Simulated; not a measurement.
## Simulated STM of Pb(332)

What would an STM show on Pb(332) at several biases?

Main program and level: unnamed code; plane-wave DFT, PBE, built-in PAW, in the first sound run; inputs show where later runs differ.

Report form: the programs' logs are mostly left out.

## (1) Set-up

The cell holds 18 atoms: 18 Pb. Its edges and angles: a = 3.500 Å, b = 16.417 Å, c = 25.970 Å, α = 90.0°, β = 90.0°, γ = 90.0°. Vacuum lies along c.

## (2) Relaxation

The structure is relaxed first, because levels and dipoles at a surface follow the positions of the outer atoms.

The input, input.yaml:

```yaml
crystal:
  lattice:
    - [3.50017857, 0.0, 0.0]
    - [0.0, 16.41729271, 0.0]
    - [0.0, 0.0, 25.9704201407]
  atoms:
    - { symbol: Pb, position: [0.5, 0.54545455, 0.3272954367] }
    - { symbol: Pb, position: [0.0, 0.72727273, 0.3476136206] }
    - { symbol: Pb, position: [0.5, 0.90909091, 0.3679318045] }
    - { symbol: Pb, position: [0.0, 0.09090909, 0.3882499884] }
    - { symbol: Pb, position: [0.5, 0.27272727, 0.4085681723] }
    - { symbol: Pb, position: [0.0, 0.45454545, 0.4288863563] }
    - { symbol: Pb, position: [0.5, 0.63636364, 0.4492045402] }
    - { symbol: Pb, position: [0.0, 0.81818182, 0.4695227241] }
    - { symbol: Pb, position: [0.5, 0.0, 0.489840908] }
    - { symbol: Pb, position: [0.0, 0.18181818, 0.510159092] }
    - { symbol: Pb, position: [0.5, 0.36363636, 0.5304772759] }
    - { symbol: Pb, position: [0.0, 0.54545455, 0.5507954598] }
    - { symbol: Pb, position: [0.5, 0.72727273, 0.5711136437] }
    - { symbol: Pb, position: [0.0, 0.90909091, 0.5914318277] }
    - { symbol: Pb, position: [0.5, 0.09090909, 0.6117500116] }
    - { symbol: Pb, position: [0.0, 0.27272727, 0.6320681955] }
    - { symbol: Pb, position: [0.5, 0.45454545, 0.6523863794] }
    - { symbol: Pb, position: [0.0, 0.63636364, 0.6727045633] }
kpoints:
  mp_grid: { grid: [8, 2, 1] }
hamiltonian:
  xc: pbe
scf:
  occupations: { method: fermi_dirac, width: 0.1 }
  convergence: { dr2_threshold: 1.0e-08 }
efield:
  axis: 3
  dipole_correction: true
  ramp_position: 0.97
  ramp_width: 0.06
relax:
  f_tol: 0.015
  max_steps: 90
  constraints: [{ sites: [0, 1, 2, 3, 4, 5] }]
output:
  write_potential: true
  write_density: true
  volumetric_format: npy
```

Started as:

```bash
$ dft run input.yaml --threads 8 --pin off --max-ram 12288MiB --backend cpu --events-out ev --progress --plain --runs-dir out
```

Elapsed: 5.7 min, on 8 threads of Arm Neoverse N1, shared host; peak memory 7.5 GiB; 43 min of CPU time.

The steps of the relaxation:

```
step  energy less that of the first step (eV)  largest force component (eV/Å)
   1                                   0.0000                          0.2922
   2                                  -0.0826                          0.1034
   3                                  -0.1051                          0.0284
   4                                  -0.1075                          0.0182
   5                                  -0.1071                          0.0272
   6                                  -0.1079                          0.0043
```

Relaxation step 5 was tried and not accepted.

The run keeps the 2 symmetry operations that it works with, so distortions that break them were not tested.

The atoms that moved most (Å):

```
atom     dx     dy     dz  length
Pb13  0.000  0.207  0.199   0.287
Pb17  0.000  0.219  0.177   0.281
Pb12  0.000  0.213  0.168   0.271
Pb14  0.000  0.266  0.031   0.268
Pb11  0.000  0.188  0.168   0.252
Pb16  0.000  0.202  0.066   0.212
Pb15  0.000  0.184  0.034   0.187
Pb10  0.000  0.156  0.040   0.161
```

This step gave:

- energy at zero smearing: -214313.2312 eV
- work function, upper face: 3.819 eV
- dipole along the normal: -0.003512 e·Å

The relaxation took 6 steps and lowered the energy by 0.11 eV; the largest force on the free atoms ends at 0.0043 eV/Å.

The work function of the upper face is 3.82 eV.

## (3) Band densities for the images

This step: plane-wave DFT, PBE, built-in PAW; Tersoff-Hamann images.

In the Tersoff-Hamann model the current follows the density of the states between the Fermi level and the bias, at the tip's place. That density is a faint tail, so the mesh is dense, empty bands are added and converged tightly, and narrow windows give the spectrum.

The input, input.yaml:

```yaml
crystal:
  lattice:
    - [3.50017857, 0.0, 0.0]
    - [0.0, 16.41729271, 0.0]
    - [0.0, 0.0, 25.9704201407]
  atoms:
    - { symbol: Pb, position: [0.5, 0.54545455, 0.3272954367] }
    - { symbol: Pb, position: [0.0, 0.72727273, 0.3476136206] }
    - { symbol: Pb, position: [0.5, 0.90909091, 0.3679318045] }
    - { symbol: Pb, position: [0.0, 0.09090909, 0.3882499884] }
    - { symbol: Pb, position: [0.5, 0.27272727, 0.4085681723] }
    - { symbol: Pb, position: [0.0, 0.45454545, 0.4288863563] }
    - { symbol: Pb, position: [0.5, 0.6350459181, 0.4458421773] }
    - { symbol: Pb, position: [0.0, 0.8190823754, 0.4681871415] }
    - { symbol: Pb, position: [0.5, 0.0040885845, 0.4892604221] }
    - { symbol: Pb, position: [0.0, 0.1913437732, 0.5116841765] }
    - { symbol: Pb, position: [0.5, 0.3750821573, 0.5369450031] }
    - { symbol: Pb, position: [0.0, 0.5584238343, 0.5572505913] }
    - { symbol: Pb, position: [0.5, 0.7398668285, 0.5787947682] }
    - { symbol: Pb, position: [0.0, 0.9252800664, 0.5926204427] }
    - { symbol: Pb, position: [0.5, 0.1020972562, 0.6130772126] }
    - { symbol: Pb, position: [0.0, 0.2850052218, 0.6346207171] }
    - { symbol: Pb, position: [0.5, 0.4678617985, 0.6592013839] }
    - { symbol: Pb, position: [0.0, 0.6439294276, 0.674374188] }
kpoints:
  mp_grid: { grid: [18, 4, 1] }
hamiltonian:
  xc: pbe
scf:
  occupations: { method: fermi_dirac, width: 0.05 }
  convergence: { dr2_threshold: 1.0e-09 }
  n_extra_bands: 34
efield:
  axis: 3
  dipole_correction: true
  ramp_position: 0.97
  ramp_width: 0.06
output:
  band_densities:
    - { e_range: [-0.05, 0] }
    - { e_range: [-0.4, 0] }
    - { e_range: [-1.2, 0] }
    - { e_range: [0, 0.05] }
    - { e_range: [0, 0.4] }
    - { e_range: [0, 1.2] }
    - { e_range: [-2.0, -1.8] }
    - { e_range: [-1.8, -1.6] }
    - { e_range: [-1.6, -1.4] }
    - { e_range: [-1.4, -1.2] }
    - { e_range: [-1.2, -1.0] }
    - { e_range: [-1.0, -0.8] }
    - { e_range: [-0.8, -0.6] }
    - { e_range: [-0.6, -0.4] }
    - { e_range: [-0.4, -0.2] }
    - { e_range: [-0.2, 0.0] }
    - { e_range: [0.0, 0.2] }
    - { e_range: [0.2, 0.4] }
    - { e_range: [0.4, 0.6] }
    - { e_range: [0.6, 0.8] }
    - { e_range: [0.8, 1.0] }
    - { e_range: [1.0, 1.2] }
    - { e_range: [1.2, 1.4] }
    - { e_range: [1.4, 1.6] }
    - { e_range: [1.6, 1.8] }
    - { e_range: [1.8, 2.0] }
  band_residual_tolerance: 0.0001
  dos: { projected: true, e_range: [-5, 4] }
  write_potential: true
  write_density: true
  volumetric_format: npy
```

Wall time 5.1 min (8 threads); peak memory 9.9 GiB.

Numbers from this step:

```yaml
energy_at_zero_smearing: -214313.1749 eV
work_function_upper_face: 3.821 eV
dipole_along_the_normal: -0.003452 e·Å
decay_constant_at_minus_0p05_v: 1.113 Å⁻¹
decay_constant_at_minus_0p4_v: 1.110 Å⁻¹
decay_constant_at_minus_1p2_v: 1.129 Å⁻¹
decay_constant_at_plus_0p05_v: 1.165 Å⁻¹
decay_constant_at_plus_0p4_v: 1.056 Å⁻¹
decay_constant_at_plus_1p2_v: 0.9554 Å⁻¹
```

Tip height over the top atom over a1 and a2. Constant current at the density 4.297e-07 e/Å^3, sample bias +0.05 V.

Ten even steps from '0' (2.56 Å) to '9' (4.53 Å), each cell a mean:
```
222222222222222222222222
111100000000000000000111
221111110000000001111112
555555555544444555555555
888877777777777777777888
999999999888888899999999
999999999999999999999999
999999999988888999999999
998888888887778888888889
888888777777777777788888
777777777777777777777777
777777777888888877777777
777777777777777777777777
666666666666666666666666
555555555555555555555555
555555555555555555555555
555555555555555555555555
666666666666666666666666
666666666666666666666666
555555555555555555555555
555555555555555555555555
444444444444444444444444
```
Columns: a1 from 0 to 0.958; rows upwards: a2 from 0 to 0.967.

Tip height over the top atom over a1 and a2. Constant current at the density 4.521e-05 e/Å^3, sample bias +1.2 V.

Values in Å, 12 rows by 16 columns, each cell a mean:
```
2.54 2.53 2.53 2.52 2.52 2.51 2.50 2.50 2.50 2.50 2.50 2.51 2.52 2.53 2.53 2.54
3.20 3.20 3.19 3.18 3.16 3.14 3.12 3.11 3.11 3.12 3.13 3.14 3.16 3.18 3.19 3.20
4.12 4.12 4.11 4.09 4.07 4.06 4.04 4.03 4.03 4.03 4.05 4.06 4.08 4.10 4.11 4.12
4.52 4.51 4.50 4.49 4.47 4.45 4.44 4.43 4.42 4.43 4.44 4.46 4.48 4.49 4.51 4.51
4.55 4.54 4.53 4.52 4.50 4.49 4.47 4.46 4.46 4.47 4.48 4.49 4.51 4.52 4.54 4.54
4.38 4.38 4.38 4.37 4.37 4.36 4.36 4.36 4.36 4.36 4.36 4.37 4.37 4.38 4.38 4.38
4.14 4.14 4.15 4.16 4.17 4.17 4.18 4.18 4.18 4.18 4.18 4.17 4.16 4.15 4.15 4.14
3.84 3.84 3.84 3.85 3.86 3.86 3.87 3.87 3.87 3.87 3.87 3.86 3.85 3.85 3.84 3.84
3.57 3.57 3.57 3.57 3.56 3.55 3.55 3.54 3.54 3.55 3.55 3.55 3.56 3.57 3.57 3.57
3.29 3.29 3.29 3.28 3.28 3.27 3.27 3.27 3.27 3.27 3.27 3.28 3.28 3.29 3.29 3.29
2.95 2.95 2.96 2.97 2.98 2.99 3.00 3.00 3.00 3.00 3.00 2.99 2.98 2.97 2.96 2.95
2.64 2.64 2.65 2.66 2.68 2.69 2.70 2.71 2.71 2.71 2.70 2.69 2.67 2.66 2.65 2.64
```
Columns: a1 from 0 to 0.958; rows upwards: a2 from 0 to 0.967.

Tip height over the top atom over a1 and a2. Constant current at the density 6.661e-06 e/Å^3, sample bias -0.4 V.

Ten even steps from '_' (3.33 Å) to '@' (4.47 Å), each cell a mean:
```
________________________________________________
________________________________________________
________________________________________________
::::::::::::::::::::::::::::::::::::::::::::::::
++++++++++++++++++++++++++++++++++++++++++++++++
%%%%%%%%%%%%%%%%%%##############%%%%%%%%%%%%%%%%
@@@@@@@@@@@@@@@@@@@@@@@@@@@@@@@@@@@@@@@@@@@@@@@@
@@@@@@@@@@@@@@@@@@@@@@@@@@@@@@@@@@@@@@@@@@@@@@@@
@@@@@@@@@@@@@@@@%%%%%%%%%%%%%%%%%%@@@@@@@@@@@@@@
################################################
************************************************
++++++++++++++**********************++++++++++++
++++++++++++++++++++++++++++++++++++++++++++++++
================================================
================================================
==============----------------------============
------------------------------------------------
------------------------------------------------
------------------------------------------------
------------------------------------------------
::::::::::::::::::::::::::::::::::::::::::::::::
................................................
```
Columns: a1 from 0 to 0.958; rows upwards: a2 from 0 to 0.967.

Tip height over the top atom over a1 and a2. Constant current at the density 1.991e-05 e/Å^3, sample bias -1.2 V.

Ten even steps from '0' (2.87 Å) to '9' (4.51 Å), each cell a mean:
```
000000000000000000000000
000000000000000000000000
000000000000000000000000
333332222222222222223333
555555555555555555555555
888888777777777777788888
999999999999999999999999
999999999999999999999999
999999999999999999999999
999999999999999999999999
888888888888888888888888
777777777777777777777777
777777777777777777777777
666666666666666666666666
555555555555555555555555
555555555555555555555555
444444444444444444444444
333333333333333333333333
333333333333333333333333
222222222222222222222222
111111111111111111111111
111111111111111111111111
```
Columns: a1 from 0 to 0.958; rows upwards: a2 from 0 to 0.967.

Density over a1 and a2. Constant height 4 Å over the top atom, sample bias +1.2 V.

Ten even steps from '_' (0.03 × 1e-4 e/Å³) to '@' (1.49 × 1e-4 e/Å³), each cell a mean:
```
________________________________________________
________________________________________________
________________________________________________
................................................
--------------------::::::::::------------------
**********++++++++++++++++++++++++++++++********
@@@@@@%%%%%%%%##########**##########%%%%%%%%@@@@
@@@@@@@@@@@@%%%%%%##############%%%%%%@@@@@@@@@@
%%%%%%%%%%%%############**############%%%%%%%%%%
######**************************************####
++++++++++++++++++++++++++++++++++++++++++++++++
================================================
------------------------------------------------
::::::::::::::::::::::::::::::::::::::::::::::::
................................................
................................................
________________________________________________
________________________________________________
________________________________________________
________________________________________________
________________________________________________
________________________________________________
```
Columns: a1 from 0 to 0.958; rows upwards: a2 from 0 to 0.967.

Local density of states 4 A over the top atom against energy, zero at the Fermi level; values in e/(Å³ eV):

```
energy (eV)  mean over the cell  over Pb (atom 18)
      -1.90              3.0e-6             1.2e-5
      -1.70              3.6e-6             1.3e-5
      -1.50              2.8e-6             1.2e-5
      -1.30              1.6e-5             5.4e-5
      -1.10              2.0e-5             7.3e-5
      -0.90              1.5e-5             5.4e-5
      -0.70              1.6e-5             6.8e-5
      -0.50              1.5e-5             5.9e-5
      -0.30              2.2e-5             6.6e-5
      -0.10              1.1e-5             3.6e-5
      -0.03              1.5e-5             5.5e-5
       0.03              8.6e-6             2.8e-5
       0.10              1.5e-5             5.0e-5
       0.30              2.9e-5             8.4e-5
       0.50              1.4e-5             3.7e-5
       0.70              1.9e-5             5.7e-5
       0.90              4.7e-5             1.6e-4
       1.10              1.0e-4             3.6e-4
       1.30              2.1e-4             6.7e-4
       1.50              1.7e-4             5.0e-4
       1.70              1.1e-4             3.2e-4
       1.90              1.2e-4             4.2e-4
```

States from -0.4 to 0 eV. The planar mean of the window's density by height over the top atom:

```
height over the top atom (Å)  planar mean of the window's density (e/Å³)
                        1.50                                     0.00128
                        1.75                                      8.0e-4
                        2.00                                      4.9e-4
                        2.25                                      2.9e-4
                        2.50                                      1.7e-4
                        2.75                                      1.0e-4
                        3.00                                      6.0e-5
                        3.25                                      3.5e-5
                        3.50                                      2.0e-5
                        3.75                                      1.2e-5
                        4.00                                      6.7e-6
                        4.25                                      3.8e-6
                        4.50                                      2.2e-6
                        4.75                                      1.2e-6
                        5.00                                      7.1e-7
                        5.25                                      4.0e-7
                        5.50                                      2.3e-7
                        5.75                                      1.3e-7
                        6.00                                      7.4e-8
                        6.25                                      4.2e-8
                        6.50                                      2.4e-8
                        6.75                                      1.4e-8
```

Projected DOS per atom over height of the atomic layer and energy from the Fermi level. Layers: Pb Pb Pb Pb Pb Pb2 Pb Pb Pb Pb Pb Pb2 Pb Pb Pb2 from below.

Ten even steps from '0' (0.00 states/eV) to '9' (1.07 states/eV), each cell a mean:
```
556766678766665
675557666666566
986567777786568
778786777767777
866875677656867
878785755667787
977776544556778
645554333334555
755563433435655
655784344336755
757664555546576
543334333333345
764445445454447
777776777777777
567778888887776
566557777776565
223334333443332
111112222221111
000000000000000
000000000000000
000000000000000
000000000000000
```
Columns: height of the atomic layer (Å) from 8.5 to 17.3 (not evenly spaced); rows upwards: energy from the Fermi level (eV) from -4.97 to 3.57.

Band density in the cb plane at fractional x = 0.000, with atoms of Pb within 0.2 Å of it.

Ten even steps from '0' (-0.31 × 1e-3 Å⁻³) to '9' (2.64 × 1e-3 Å⁻³), each cell a mean:
```
11112345543221111111235444454321111111111111
11112234543211111112355356333221111111111111
11111233433212233333456444222211111111111111
11111222222223323444444443332111111111111111
11122322233455443323333333332211111111111111
11234434457665421112332222233222111111111111
11246465546643211112232211234444432111111111
11234543344321111111222222354344465321111111
11123333222111112222222234564588466321111111
11122222111111222233323335665444564211111111
11222211111233433334344434433344432111111111
11222221122346786433333222222233322111111111
11122223344346778532222222233444322111111111
11111223456475346422122222345554322111111111
11111112346643333222222223456553321111111111
11111112234432211122212235777643211111111111
11111112344543211111111234376221111111111111
11111112345665321122211123267222111111111111
11111112233443321221332123456543211111111111
11111122222333211210242112345543211111111111
11111233334687421112221122234432211111111111
11112344376779632111112333334432211111111111
11112355454466432111112233333322111111111111
11112345543333211211112333343321111111111111
```
Columns run along c (16.0 Å, from fractional 0.25 to 0.87 of the cell), rows up along b (16.4 Å). Atoms in or near the plane, at fractional coordinates: Pb at (0.35, 0.73), Pb at (0.39, 0.09), Pb at (0.43, 0.45), Pb at (0.47, 0.82), Pb at (0.51, 0.19), Pb at (0.56, 0.56), Pb at (0.59, 0.93), Pb at (0.63, 0.29), Pb at (0.67, 0.64).

Band density in the cb plane at fractional x = 0.000, with atoms of Pb within 0.2 Å of it.

Ten even steps from '0' (0.00 × 1e-2 Å⁻³) to '9' (2.64 × 1e-2 Å⁻³), each cell a mean:
```
00001122222211111123468633466421000000000000
00001122222211111123699699657421000000000000
00001122222222222222479643355310000000000000
00001111111122223222234433332110000000000000
00011222222223333222111122221100000000000000
00123323234333333322111111211111000000000000
00124245425432221111111111222222221000000000
00123322234332211111111122333223343100000000
00012222211112211111222333453366243100000000
00122221110111111123323334455322232100000000
00123332111112221123334323333332211000000000
00123322211223443212333222111222110000000000
00011122222134444211122211112232210000000000
00000011234344233211111001112332210000000000
00000001124443221111111111223332110000000000
00000001122322110001111223444443100000000000
00000011233222211111112344355334210000000000
00000012333322211233332344255233210000000000
00000112333221112333443223333332100000000000
00000123443222212321342111223321100000000000
00001235433466432333432111223321100000000000
00001245398869742222111122233321100000000000
00001245334588532111111122233321000000000000
00001123444553211111223333344321000000000000
```
Columns run along c (16.0 Å, from fractional 0.25 to 0.87 of the cell), rows up along b (16.4 Å). Atoms in or near the plane, at fractional coordinates: Pb at (0.35, 0.73), Pb at (0.39, 0.09), Pb at (0.43, 0.45), Pb at (0.47, 0.82), Pb at (0.51, 0.19), Pb at (0.56, 0.56), Pb at (0.59, 0.93), Pb at (0.63, 0.29), Pb at (0.67, 0.64).

[end of part 1 of 2]

[Logs are printed without paths, hosts, clocks, repeated set-up lines and the standing remarks that a program may print on its own settings, such as how far it seeks lower states.]

[Hosts, paths, dates, database ids (printed as entryN), source tags and the programs' standing remarks are cut or masked in the printed files.]
